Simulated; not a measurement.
# Current across vacuum gaps: Cr(110) / 4.75 Å vacuum / Cr(110) and others, part 2 of 2

The current across several gaps between the same faces, first Cr(110) / 4.75 Å vacuum / Cr(110).

unnamed code; plane-wave DFT, LDA, PAW files; density and current solved under bias between two reservoirs (Landauer), atoms on ideal sites; PAW set soft_1.

So far, I/V at the lowest positive bias, per cell (G₀): step 2 (the sweep at 4.75 Å) 0.0858; step 3 (another cell, gap 6.5 A, plane to plane) 0.0128.

## 4. Gap of 3.25 Å, plane to plane

The electrodes are moved to 3.25 Å; the physical settings stay.

The cell differs from the one that the last finished run ended in (c 65.363 → 62.113 Å).

input.yaml reads:

```yaml
crystal:
  lattice:
    - [1.44195, -2.0392252463, 0.0]
    - [1.44195, 2.0392252463, 0.0]
    - [0.0, 0.0, 62.1129554178]
  atoms:
    - { symbol: Cr, position: [0.0, 0.0, 0.1126979058] }
    - { symbol: Cr, position: [0.5, 0.5, 0.1455288222] }
    - { symbol: Cr, position: [0.0, 0.0, 0.1783597386] }
    - { symbol: Cr, position: [0.5, 0.5, 0.211190655] }
    - { symbol: Cr, position: [0.0, 0.0, 0.2440215714] }
    - { symbol: Cr, position: [0.5, 0.5, 0.2768524878] }
    - { symbol: Cr, position: [0.0, 0.0, 0.3096834042] }
    - { symbol: Cr, position: [0.5, 0.5, 0.3425143206] }
    - { symbol: Cr, position: [0.0, 0.0, 0.375345237] }
    - { symbol: Cr, position: [0.5, 0.5, 0.4081761534] }
    - { symbol: Cr, position: [0.0, 0.0, 0.4410070698] }
    - { symbol: Cr, position: [0.5, 0.5, 0.4738379861] }
    - { symbol: Cr, position: [0.5, 0.5, 0.5261620139] }
    - { symbol: Cr, position: [0.0, 0.0, 0.5589929302] }
    - { symbol: Cr, position: [0.5, 0.5, 0.5918238466] }
    - { symbol: Cr, position: [0.0, 0.0, 0.624654763] }
    - { symbol: Cr, position: [0.5, 0.5, 0.6574856794] }
    - { symbol: Cr, position: [0.0, 0.0, 0.6903165958] }
    - { symbol: Cr, position: [0.5, 0.5, 0.7231475122] }
    - { symbol: Cr, position: [0.0, 0.0, 0.7559784286] }
    - { symbol: Cr, position: [0.5, 0.5, 0.788809345] }
    - { symbol: Cr, position: [0.0, 0.0, 0.8216402614] }
    - { symbol: Cr, position: [0.5, 0.5, 0.8544711778] }
    - { symbol: Cr, position: [0.0, 0.0, 0.8873020942] }
kpoints:
  mp_grid: { grid: [8, 8, 1] }
hamiltonian:
  xc: lda
  pseudopotentials: { kind: paw, paw: { folder: soft_1 }, xc_functional: pbe }
scf:
  occupations: { method: fermi_dirac, width: 0.1 }
  max_iter: 80
output:
  current_voltage:
    leads: [[5, 7], [17, 19]]
    bias: [0.6]
    kmesh: [18, 18]
    de: 0.036
    electrode_ends: [11, 12]
  write_potential: true
  write_density: true
  volumetric_format: npy
```

The run is started by

```console
dft run input.yaml --threads 4 --pin off --max-ram 15360MiB --backend cpu --events-out ev --progress --plain --runs-dir out
```

Numbers of over 12 decimals in the logs are rounded to 6 here.

Log:

```text
[...]
Crystal: 24 atoms, lattice volume = 365.281 Å³
Basis set: ecut = 420 eV, 7101 PW (Γ)
Bands: 202, of which v1, the nominal top of the filled ones, is band 168 counted from 1 (167 counted from 0)
Symmetry: 8 space group operations
[...]
k-points: 21 of 64
[...]
k-point 2: bands = [... 164 lower, 12.1951, 12.3368, 12.3368, 12.9026, 13.3611, 13.7129, 13.7129, 13.8849, ... 64 higher]
  k-point 20: bands = [... 164 lower, 13.8912, 13.9495, 14.0289, 14.1071, 14.1984, 14.2097, 14.2322, 14.2353, ... 64 higher]
--- Current–voltage curve ---
[...]
electrodes : end at 29.43 and 32.68 Å
  density    : 436 bands, filled at a thermal energy of 1.000e-1 eV; current at 300 K
[...]
At 0 V the conductance is 2.0450e-5 S, 3.4774e14 S/m².
[key lines of the parts left out:]
SCF converged after 15 iterations
Free energy (F): -79746.832328 eV
Fermi energy:    13.329233 eV
```

It took 16 min on 4 threads of Arm Neoverse V1, shared host; peak memory 6.2 GiB.

Numbers from this step:

- free energy: -79746.8323 eV
- energy at zero smearing: -79746.4878 eV
- Fermi energy: 13.33 eV
- conductance at 0 V: 3.48e14 S/m²
- conductance at 0 V per cell: 0.2639 G₀
- current at 0.6 V: 7.76e-6 A
- voltage drop at 0.6 V: 0.4803 V
- I/V at the lowest positive bias, per cell: 0.1669 G₀

Cell area 5.881 Å². Current through one cell, I against bias:

| bias (V) | current through one cell, I (μA) |
| --- | --- |
| 0.000 | 0 |
| 0.600 | 7.76 |

I/V at 0.6 V is 0.1669 G0 per cell, against 0.01283 at 6.5 Å. The conductance at 0 V is 1.6 times that: the 0 V transmission averaged over ±0.3 eV is 0.25; the step from there to 0.17 is the change of the transmission under bias.

By hand for the two widest gaps: β = ln(0.0858/0.0128) / (6.5 − 4.75) Å = 1.09 Å⁻¹, and ħ²β²/8m = 0.9525 eV Å² × β² = 1.12 eV.

## 5. Cost and result by level

Times are for 4 threads of Arm Neoverse V1, shared host. Results by setting:

| no. | gap (A, plane to plane) | I/V at the lowest positive bias, per cell (G₀) | current at 0.6 V (A) | time | memory (GiB) |
| --- | --- | --- | --- | --- | --- |
| 1 | 3.25 | 0.1669 | 7.76e-6 | 16 min | 6.2 |
| 2 | 4.75 | 0.08578 | 3.99e-6 | 18 min | 7.1 |
| 3 | 6.5 | 0.01283 | 5.97e-7 | 18 min | 6.6 |

The runs together. Transmission per spin at 0 V, zone mean against energy, zero at the Fermi level:

| energy (eV) | 3.25 | 4.75 | 6.5 |
| --- | --- | --- | --- |
| -0.288 | 0.229 | 0.131 | 0.0246 |
| -0.252 | 0.215 | 0.122 | 0.0187 |
| -0.216 | 0.211 | 0.109 | 0.0342 |
| -0.180 | 0.209 | 0.115 | 0.0480 |
| -0.144 | 0.206 | 0.115 | 0.0362 |
| -0.108 | 0.221 | 0.122 | 0.0329 |
| -0.072 | 0.231 | 0.121 | 0.0366 |
| -0.036 | 0.255 | 0.132 | 0.0331 |
| 0.000 | 0.267 | 0.145 | 0.0263 |
| 0.036 | 0.277 | 0.152 | 0.0199 |
| 0.072 | 0.289 | 0.160 | 0.0185 |
| 0.108 | 0.282 | 0.156 | 0.0284 |
| 0.144 | 0.254 | 0.161 | 0.0196 |
| 0.180 | 0.223 | 0.156 | 0.0222 |
| 0.216 | 0.247 | 0.143 | 0.0398 |
| 0.252 | 0.277 | 0.179 | 0.0357 |
| 0.288 | 0.305 | 0.193 | 0.0211 |

## 6. Summary of results

```
I/V at 0.6 V, gap 3.25 Å                      : 0.1669 G0 per cell
I/V at 0.6 V, gap 4.75 Å                      : 0.08578 G0 per cell
I/V at 0.6 V, gap 6.5 Å                       : 0.01283 G0 per cell
decay constant β over all gaps                : 0.797 Å⁻¹
decay constant β between the two widest gaps  : 1.09 Å⁻¹
apparent barrier ħ²β²/8m from the widest gaps : 1.12 eV
```

**Reading.** Between the two widest gaps the current (at 0.6 V) falls by a factor of 3.0 per ångström (β = 1.1 Å⁻¹), an apparent barrier of 1.1 eV. The gaps are counted from plane to plane of nuclei. Over all gaps β is 0.80 Å⁻¹, lower, since the current saturates towards contact (0.17 G0 per cell at 3.25 Å). That is far under a work function; overlap of the surface potentials can't be assumed to explain it, and resonant states of the two faces may carry the current. The conductance at 0 V is 1.6 times I/V at 3.25 Å, 1.6 times I/V at 4.75 Å and 2.2 times I/V at 6.5 Å. At 6.5 Å the 0 V transmission averaged over ±0.3 eV is 0.029; the step from there to 0.013 is the change of the transmission under bias. The decay is taken from the current. At 0.6 V the share of the bias that falls between the cuts in the two leads rises from 80 % at 3.25 Å to 98.7 % at 6.5 Å. On every other k-point the current at 4.75 Å differs by up to 20 % (at 0.6 V), so the mesh isn't converged. The runs have no spin polarisation, although Cr can order magnetically, which would change the channels.

[Logs are printed without paths, hosts, clocks, repeated set-up lines and the standing remarks that a program may print on its own settings, such as how far it seeks lower states.]

[Hosts, paths, dates, database ids (printed as entryN), source tags and the programs' standing remarks are cut or masked in the printed files.]
